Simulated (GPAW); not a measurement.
# Al K ELNES/XANES of NbAl3 (I4/mmm) from DFT, part 2 of 4

Aim: the near-edge shape at the Al K edge of NbAl3 (I4/mmm), and what the core hole does to it.

GPAW 26.7.0; X-ray absorption from dipole matrix elements to empty bands, plane-wave PAW LDA.

So far. Step 4 (Spectrum without a core hole, Al atom 4): Main maxima below 24 eV (height): 1.6 eV (0.94), 4.2 eV (0.89), 9.5 eV (1.36) and 17.0 eV (1.27). 

## 5. Reference energy of the supercell

Level of this step: plane-wave PAW DFT, LDA, self-consistent field (GPAW).

The photon energy needs a difference of total energies, so the cell and mesh of the coming hole run are first run without a hole.

The input, scf.py:

```python
import numpy as np
from ase import Atoms
from ase.parallel import parprint, paropen
from gpaw import GPAW, PW, FermiDirac, Mixer, MixerDif, setup_paths
from gpaw.test import gen
setup_paths.insert(0, '.')
gen('Al', name='nch1s', xcname='LDA', corehole=(1, 0, 0), write_xml=True)
from gpaw.mpi import world
world.barrier()

atoms = Atoms('Nb4Al12',
    cell=[[3.83396585, -3.83396585, 0],
     [-3.83396585, -3.83396585, 0],
     [0, 3.83396585, -8.58490071]],
    scaled_positions=[[0, 0, 0],
     [0.75, 0.25, 0.5],
     [0.5, 0.5, 0],
     [0.25, 0.75, 0.5],
     [0.125, 0.625, 0.75],
     [0.875, 0.875, 0.25],
     [0.625, 0.125, 0.75],
     [0.375, 0.375, 0.25],
     [0.625, 0.625, 0.75],
     [0.375, 0.875, 0.25],
     [0.125, 0.125, 0.75],
     [0.875, 0.375, 0.25],
     [0.75, 0.75, 0.5],
     [0.5, 0, 0],
     [0.25, 0.25, 0.5],
     [0, 0.5, 0]],
    pbc=True)
atoms.calc = calc = GPAW(legacy_gpaw=True, mode=PW(430, force_complex_dtype=True), xc='LDA', setups={4: 'nch1s'},
    kpts={'size': (3, 3, 3), 'gamma': True}, occupations=FermiDirac(0.1),
    charge=0, mixer=Mixer(0.1, 5, 50), maxiter=150,
    convergence={'density': 0.0001, 'eigenstates': 1e-6}, txt='scf.txt')
energy = atoms.get_potential_energy() + calc.get_reference_energy()
ef = calc.get_fermi_level()
out = dict(energy=energy, fermi=ef, forces=atoms.get_forces().tolist())
parprint(f'all-electron energy {energy:.4f} eV, Fermi level {ef:.4f} eV')
ev = np.array([[calc.get_eigenvalues(k, s) for k in range(len(calc.get_ibz_k_points()))] for s in range(calc.get_number_of_spins())])
out['homo'], out['lumo'], out['counts'] = ev[ev < ef].max(), ev[ev > ef].min(), sorted(set((ev < ef).sum((0, 2)).tolist()))
out['filled'] = (ev[:, 0] < ef).sum(1).tolist()
import json
with paropen('out.json', 'w') as f:
    json.dump(out, f)
```

Started as:

```console
$ OMP_NUM_THREADS=1 mpirun -n 4 gpaw python scf.py
```

Numbers of over 12 decimals in the logs are rounded to 6 here.

Log:

```text
Input parameters:
  convergence: {density: 0.0001,
                eigenstates: 1e-06}
  kpts: {gamma: True,
         size: (3, 3, 3)}
  maxiter: 150
  mixer: {backend: pulay,
          beta: 0.1,
          method: separate,
          nmaxold: 5,
          weight: 50}
  mode: {ecut: 430.0,
         force_complex_dtype: True,
         name: pw}
  occupations: {fixmagmom: False,
                name: fermi-dirac,
[...]
<dir> UserWarning: Initial realspace grid (27,27,45) inconsistent with symmetries.
  warnings.warn(
<dir> UserWarning: Initial realspace grid (27,27,45) inconsistent with symmetries.
  warnings.warn(
<dir> UserWarning: Using symmetrized grid: (45,45,45).

  warnings.warn('Using symmetrized grid: ({},{},{}).\n'.format(*N_c))
<dir> UserWarning: Using symmetrized grid: (45,45,45).

  warnings.warn('Using symmetrized grid: ({},{},{}).\n'.format(*N_c))
all-electron energy -494225.7759 eV, Fermi level 8.7666 eV
[key lines of the parts left out:]
Converged after 20 iterations.
Dipole moment: (-0.000000, 0.000000, -0.000000) |e|*Ang
Free energy:   -102.653667
Fermi level: 8.76662
```

Run time: 37 s. Hardware: 4 MPI ranks of AMD EPYC 9R14 (Zen 4), shared host; peak memory 0.31 GiB.

Reference energy: -494225.776 eV with the cores included.

## 6. Spectrum with XCH, Al atom 2

The holes are 5.4 Å apart. In GPAW the data set carries the hole's charge, so charge=0 means a charged cell and charge=-1 a neutral one. The excited electron is kept in the cell, where it fills the lowest empty states and screens the hole. After the field has converged, empty bands are computed with the density fixed and the dipole matrix elements are summed.

The input, xas.py:

```python
import numpy as np
from ase import Atoms
from ase.parallel import parprint, paropen
from gpaw import GPAW, PW, FermiDirac, Mixer, MixerDif, setup_paths
from gpaw.test import gen
setup_paths.insert(0, '.')
gen('Al', name='fch1s', xcname='LDA', corehole=(1, 0, 1), write_xml=True)
from gpaw.mpi import world
world.barrier()

atoms = Atoms('Nb4Al12',
    cell=[[3.83396585, -3.83396585, 0],
     [-3.83396585, -3.83396585, 0],
     [0, 3.83396585, -8.58490071]],
    scaled_positions=[[0, 0, 0],
     [0.75, 0.25, 0.5],
     [0.5, 0.5, 0],
     [0.25, 0.75, 0.5],
     [0.125, 0.625, 0.75],
     [0.875, 0.875, 0.25],
     [0.625, 0.125, 0.75],
     [0.375, 0.375, 0.25],
     [0.625, 0.625, 0.75],
     [0.375, 0.875, 0.25],
     [0.125, 0.125, 0.75],
     [0.875, 0.375, 0.25],
     [0.75, 0.75, 0.5],
     [0.5, 0, 0],
     [0.25, 0.25, 0.5],
     [0, 0.5, 0]],
    pbc=True)
atoms.calc = calc = GPAW(legacy_gpaw=True, mode=PW(430, force_complex_dtype=True), xc='LDA', setups={4: 'fch1s'},
    kpts={'size': (3, 3, 3), 'gamma': True}, occupations=FermiDirac(0.1),
    charge=-1, mixer=Mixer(0.1, 5, 50), maxiter=150,
    convergence={'density': 0.0001, 'eigenstates': 1e-6}, txt='scf.txt')
energy = atoms.get_potential_energy() + calc.get_reference_energy()
ef = calc.get_fermi_level()
out = dict(energy=energy, fermi=ef, forces=atoms.get_forces().tolist())
parprint(f'all-electron energy {energy:.4f} eV, Fermi level {ef:.4f} eV')
ev = np.array([[calc.get_eigenvalues(k, s) for k in range(len(calc.get_ibz_k_points()))] for s in range(calc.get_number_of_spins())])
out['homo'], out['lumo'], out['counts'] = ev[ev < ef].max(), ev[ev > ef].min(), sorted(set((ev < ef).sum((0, 2)).tolist()))
out['filled'] = (ev[:, 0] < ef).sum(1).tolist()

from ase.units import Ha
from gpaw.xas import dipole_matrix_elements
nb = int(calc.get_number_of_electrons() / 2) + 173
top, nb = nb, nb + 8 + nb // 12
nscf = calc.fixed_density(kpts={'size': (4, 4, 4), 'gamma': True}, nbands=nb,
    convergence={'bands': top, 'eigenstates': 5e-3}, maxiter=60, txt='nscf.txt')
cell = atoms.cell.array
ops = [cell.T @ U.T @ np.linalg.inv(cell.T) for U in nscf.wfs.kd.symmetry.op_scc]
E = np.arange(-6, 34, 0.1)
fwhm = np.interp(E, [4, 25], [0.9, 3.5])
Y, X, zero, highest = 0, 0, 1e9, 1e9
for spin in range(nscf.get_number_of_spins()):
    wfs = nscf.wfs
    mine = wfs.bd.get_slice()  # this rank's bands
    A = dipole_matrix_elements(wfs.setups[4])
    eps = np.zeros((wfs.kd.nibzkpts, nb))
    d = np.zeros((3, A.shape[1], wfs.kd.nibzkpts, nb), complex)
    for kpt in wfs.kpt_u:
        if kpt.s == spin and 4 in kpt.P_ani:
            eps[kpt.k, mine] = kpt.eps_n * Ha
            d[:, :, kpt.k, mine] = (kpt.weight * wfs.nspins / 2) ** 0.5 * np.inner(A, kpt.P_ani[4])
    world.sum(eps)
    world.sum(d)
    T = np.einsum('amkn,bmkn->abkn', d, d.conj()).real
    T = sum(np.einsum('ai,ijkn,bj->abkn', R, T, R) for R in ops) / len(ops)
    empty = eps > ef
    zero, highest = min(zero, eps[empty].min()), min(highest, eps[:, top - 1].min())
    lines = [(eps, T, empty)] if spin == 0 else lines + [(eps, T, empty)]
for eps, T, empty in lines:
    f = np.einsum('aakn->akn', T).reshape(3, -1)
    x = eps.ravel() - zero
    w = np.interp(x, E, fwhm) / 2.35482
    g = np.exp(-0.5 * ((E[:, None] - x) / w) ** 2) / (w * (2 * np.pi) ** 0.5)
    Y = Y + (f * empty.ravel()) @ g.T
    X = X + (f * ~empty.ravel()) @ g.T
out.update(E=E.round(2).tolist(), xas=Y.tolist(), xes=X.tolist(), zero=zero, valid=highest - zero, nk=len(eps), nb=nb)
for i in range(0, len(E), 10):
    parprint(f'{E[i]:7.2f}', *(f'{v:10.3e}' for v in Y[:, i]))
import json
with paropen('out.json', 'w') as f:
    json.dump(out, f)
```

Started as:

```console
$ OMP_NUM_THREADS=1 mpirun -n 4 gpaw python xas.py
```

Log:

```text
Input parameters:
  charge: -1
  convergence: {density: 0.0001,
                eigenstates: 1e-06}
  kpts: {gamma: True,
         size: (3, 3, 3)}
  maxiter: 150
  mixer: {backend: pulay,
          beta: 0.1,
          method: separate,
          nmaxold: 5,
          weight: 50}
  mode: {ecut: 430.0,
         force_complex_dtype: True,
         name: pw}
  occupations: {fixmagmom: False,
                name: fermi-dirac,
                width: 0.1}
  setups: {4: fch1s}

Initialize ...

[... PAW data sets ...]

Reference energy: -492550.137271  # eV

Spin-paired calculation

[... convergence settings ...]
Symmetries present (total): 2
  [... symmetry matrices ...]

27 k-points: 3 x 3 x 3 Monkhorst-Pack grid
10 k-points in the irreducible part of the Brillouin zone
       k-points in crystal coordinates                weights
   0:     0.00000000    0.00000000    0.00000000          1/27
   1:     0.00000000    0.00000000    0.33333333          2/27
   2:     0.33333333   -0.33333333   -0.33333333          2/27
   3:     0.33333333   -0.33333333    0.00000000          2/27
   4:     0.33333333   -0.33333333    0.33333333          2/27
   5:     0.33333333    0.00000000   -0.33333333          4/27
   6:     0.33333333    0.00000000    0.00000000          4/27
   7:     0.33333333    0.00000000    0.33333333          4/27
   8:     0.33333333    0.33333333   -0.33333333          2/27
   9:     0.33333333    0.33333333    0.33333333          4/27

Wave functions: Plane wave expansion
  Cutoff energy: 430.000 eV
  Number of coefficients (min, max): 5081, 5125
  Pulay-stress correction: 0.000000 eV/Ang^3 (de/decut=0.000000)
  Using FFTW library
  Wavefunction extrapolation:
    Improved wavefunction reuse through dual PAW basis

Occupation numbers: Fermi-Dirac:
  width: 0.1000  # eV

Eigensolver
   Davidson(niter=2)

Densities:
  Coarse grid: 45*45*45 grid
  Fine grid: 90*90*90 grid
  Total Charge: 0.000000

Density mixing:
  Method: separate
  Backend: pulay
  Linear mixing parameter: 0.1
  old densities: 5
  Width of damping distribution: 1.1
  Damping of long wavelength oscillations: 50

[... Hamiltonian set-up ...]
Number of atoms: 16
Number of atomic orbitals: 100
Number of bands in calculation: 58
Number of valence electrons: 89
Bands to converge: occupied

... initialized

Initializing position-dependent things.

Density initialized from atomic densities
Creating initial wave functions:
  58 bands from LCAO basis set

               Nb
         Al        Al
             Nb

              Al
        Al     AlAl
         Nb Al     Nb
             Al Al
           Al       Al
              Al

Atomic positions and initial magnetic moments

Positions:
   0 Nb     0.000000    0.000000    0.000000    ( 0.0000,  0.0000,  0.0000)
   1 Nb     1.916983   -1.916983   -4.292450    ( 0.0000,  0.0000,  0.0000)
   2 Nb     0.000000   -3.833966    0.000000    ( 0.0000,  0.0000,  0.0000)
   3 Nb    -1.916983   -1.916983   -4.292450    ( 0.0000,  0.0000,  0.0000)
   4 Al    -1.916983    0.000000   -6.438676    ( 0.0000,  0.0000,  0.0000)
   5 Al     0.000000   -5.750949   -2.146225    ( 0.0000,  0.0000,  0.0000)
   6 Al     1.916983    0.000000   -6.438676    ( 0.0000,  0.0000,  0.0000)
[...]
13 Al     1.916983   -1.916983    0.000000    ( 0.0000,  0.0000,  0.0000)
  14 Al     0.000000    0.000000   -4.292450    ( 0.0000,  0.0000,  0.0000)
  15 Al    -1.916983   -1.916983    0.000000    ( 0.0000,  0.0000,  0.0000)

Unit cell:
           periodic     x           y           z      points  spacing
  1. axis:    yes    3.833966   -3.833966    0.000000    45     0.1149
  2. axis:    yes   -3.833966   -3.833966    0.000000    45     0.1149
  3. axis:    yes    0.000000    3.833966   -8.584901    45     0.1908

  Lengths:   5.422047   5.422047   9.402118
  Angles:  106.758706 106.758706  90.000000

Effective grid spacing dv^(1/3) = 0.1404

iter:   1  -124.007137
iter:   2  -115.384131   -0.58  -0.88
iter:   3  -113.023912   -0.66  -1.02
iter:   4  -112.540646   -1.10  -1.12
iter:   5  -112.332289   -1.46  -1.23
iter:   6  -112.317196   -2.97  -2.03
iter:   7  -112.352346c  -1.96  -2.08
iter:   8  -112.342466c  -1.69  -2.01
iter:   9  -112.290181   -2.73  -2.31
iter:  10  -112.290216   -3.28  -2.78
iter:  11  -112.290453c  -3.60  -2.80
iter:  12  -112.289231c  -4.46  -3.03
iter:  13  -112.289103c  -4.60  -3.39
iter:  14  -112.289232c  -5.08  -3.47
iter:  15  -112.289182c  -6.88c -3.79
iter:  16  -112.289128c  -5.73  -3.83
iter:  17  -112.289261c  -5.33  -3.80
iter:  18  -112.289139c  -5.53  -3.88
iter:  19  -112.289165c  -7.33c -4.14c

Converged after 19 iterations.

Dipole moment: (-0.474448, 0.479997, -0.073637) |e|*Ang

Energy contributions relative to reference atoms: (reference = -492550.137271)

Kinetic:        +64.691196
Potential:      -57.850608
External:        +0.000000
XC:            -118.882242
Entropy (-ST):   -0.115159
Local:           -0.189932
SIC:             +0.000000
--------------------------
Free energy:   -112.346744
Extrapolated:  -112.289165

Showing only first 2 kpts
 Kpt  Band  Eigenvalues  Occupancy
  0    42      8.64626    1.98527
  0    43      8.64626    1.98527
  0    44      8.84712    1.89522
  0    45      9.01352    1.54805

  1    42      8.88702    1.84775
  1    43      8.97043    1.68105
  1    44      9.18856    0.74608
[...]
Fermi level: 9.13664

No gap
No difference between direct/indirect transitions

Forces in eV/Ang:
  0 Nb    0.28056    0.00000    0.52302
  1 Nb    0.00000   -0.28056   -0.52301
  2 Nb   -0.28056    0.00000    0.52302
  3 Nb    0.00000    0.28056   -0.52301
  4 Al    0.00000    0.00000   -0.00001
  5 Al    0.00000    0.00000    0.00001
  6 Al   -0.00000    0.00000   -0.00001
[...]
13 Al   -0.00000   -0.07663   -0.08150
 14 Al    0.07663    0.00000    0.08150
 15 Al   -0.00000    0.07663   -0.08150
Scalar-relativistic atomic LDA calculation for Al (Aluminium, Z=13)
Core hole in 1s state (1s occupation: 1.0)
450 radial gridpoints.
|------------------------------------------------|
|------------------------------------------------|
[... the atom generator's iteration count ...]

Energy contributions:
-------------------------
Kinetic:     +183.893595
XC:           -14.209497
Potential:   -353.628519
-------------------------
Total:       -183.944421

state      eigenvalue         ekin         rmax
-----------------------------------------------
1s^1.0 :   -60.362648    82.057235        0.077
2s^2.0 :    -5.188665    12.296859        0.473
2p^6.0 :    -3.893101    12.072890        0.390
3s^2.0 :    -0.683483     1.740987        1.779
3p^1.0 :    -0.437761     1.323330        2.009
-----------------------------------------------
(units: Bohr and Hartree)

Generating PAW setup
Kinetic energy of the core from tauc = 179.402319
Cutoffs:
rc(s)=2.050
rc(p)=2.050
rc(d)=2.050
rc(vbar)=1.845
rc(comp)=2.050
rc(nct)=2.050

Kinetic energy of the core states: 179.088292
Charge: 1.0
Core electrons: 9.0
Valence electrons: 3.0
Pseudo-core charge: 0.169630
Shape function alpha=2.380
Pseudo-electron charge 3.431685
state    eigenvalue         norm
--------------------------------
3s(2) :    -0.683483     1.126964
*s    :     0.316517
3p(1) :    -0.437761     1.008127
*p    :     0.562239
*d    :     0.000000
--------------------------------

Diagonalizing with gridspacing h=0.050

state   all-electron     PAW
-------------------------------
3s:      -0.683483    -0.683641
3p:      -0.437761    -0.437937
*d:                   -0.137096
*f:                   -0.021062
-------------------------------
<dir> UserWarning: Initial realspace grid (27,27,45) inconsistent with symmetries.
  warnings.warn(
<dir> UserWarning: Using symmetrized grid: (45,45,45).

  warnings.warn('Using symmetrized grid: ({},{},{}).\n'.format(*N_c))
<dir> UserWarning: Initial realspace grid (27,27,45) inconsistent with symmetries.
  warnings.warn(
<dir> UserWarning: Initial realspace grid (27,27,45) inconsistent with symmetries.
  warnings.warn(
<dir> UserWarning: Using symmetrized grid: (45,45,45).

  warnings.warn('Using symmetrized grid: ({},{},{}).\n'.format(*N_c))
<dir> UserWarning: Using symmetrized grid: (45,45,45).

  warnings.warn('Using symmetrized grid: ({},{},{}).\n'.format(*N_c))
<dir> UserWarning: Initial realspace grid (27,27,45) inconsistent with symmetries.
  warnings.warn(
<dir> UserWarning: Using symmetrized grid: (45,45,45).

  warnings.warn('Using symmetrized grid: ({},{},{}).\n'.format(*N_c))
all-electron energy -492662.4264 eV, Fermi level 9.1366 eV
[...]
31.00  5.466e-06  5.466e-06  7.701e-06
  32.00  5.813e-06  5.813e-06  7.688e-06
  33.00  6.562e-06  6.559e-06  7.401e-06
```

The job ended after 2.7 min (4 MPI ranks; peak memory 0.62 GiB; 11 min of CPU time).

The Al K spectrum, Al atom 2, excited-electron core hole (neutral cell) (energy from the lowest empty level; intensity scaled to a mean of 1 over the first 20 eV; polarised curves are means over the symmetry-equivalent atoms):

```csv
E (eV),isotropic,ε ⊥ c,ε ∥ c
-2.0,0.00,0.00,0.00
-1.0,0.00,0.00,0.00
0.0,0.32,0.43,0.09
1.0,0.68,0.91,0.23
2.0,0.47,0.53,0.35
3.0,0.90,0.84,1.02
4.0,1.71,1.63,1.86
5.0,1.53,1.27,2.05
6.0,1.48,1.37,1.70
7.0,1.19,1.06,1.45
8.0,1.37,1.37,1.37
9.0,1.09,1.11,1.06
10.0,0.90,0.82,1.07
11.0,0.98,0.97,0.99
12.0,0.92,0.99,0.78
13.0,0.91,1.00,0.75
14.0,1.01,1.12,0.79
15.0,0.97,1.12,0.68
16.0,0.81,0.93,0.58
17.0,0.78,0.88,0.57
18.0,0.80,0.90,0.62
19.0,0.81,0.86,0.72
20.0,0.77,0.77,0.78
21.0,0.68,0.66,0.74
22.0,0.61,0.58,0.67
23.0,0.57,0.55,0.61
24.0,0.55,0.53,0.61
25.0,0.55,0.50,0.67
26.0,0.57,0.48,0.76
27.0,0.63,0.52,0.86
28.0,0.73,0.61,0.96
29.0,0.82,0.70,1.04
30.0,0.84,0.73,1.05
31.0,0.83,0.73,1.03
```

Main maxima below 24 eV (height): 0.7 eV (0.76), 4.0 eV (1.71), 5.5 eV (1.61), 8.0 eV (1.37), 11.0 eV (0.98), 14.4 eV (1.03) and 18.8 eV (0.82). 

The total-energy difference is 1563.35 eV. One term is added: -13.88 eV, since the hole is spin-paired here and a spin-polarised one costs that much less in the free atom (computed apart). The photon energy is then 1549.47 eV. The tabulated edge of the element is 1559 eV. The functional leaves an error in such absolute values: in the free atom LDA prices this hole 7.2 eV below PBE (computed apart), and PBE is itself good to a few eV.

(Part 2 of 4 ends here.)

[Banner, clock and machine lines of the logs are left out without a mark of their own.]

[Logs are printed without paths, hosts, clocks, repeated set-up lines and the standing remarks that a program may print on its own settings, such as how far it seeks lower states.]

[Hosts, paths, dates, database ids (printed as entryN), source tags and the programs' standing remarks are cut or masked in the printed files.]

[Lists of maxima count a maximum above −3 eV only where it reaches 4 % of the highest in the window and stands out from its surroundings by 2 % of it (1.5 % where it reaches 55 %); shoulders and weaker maxima are passed over, and of the rest the first, up to two pre-edge ones and the few strongest are named.]
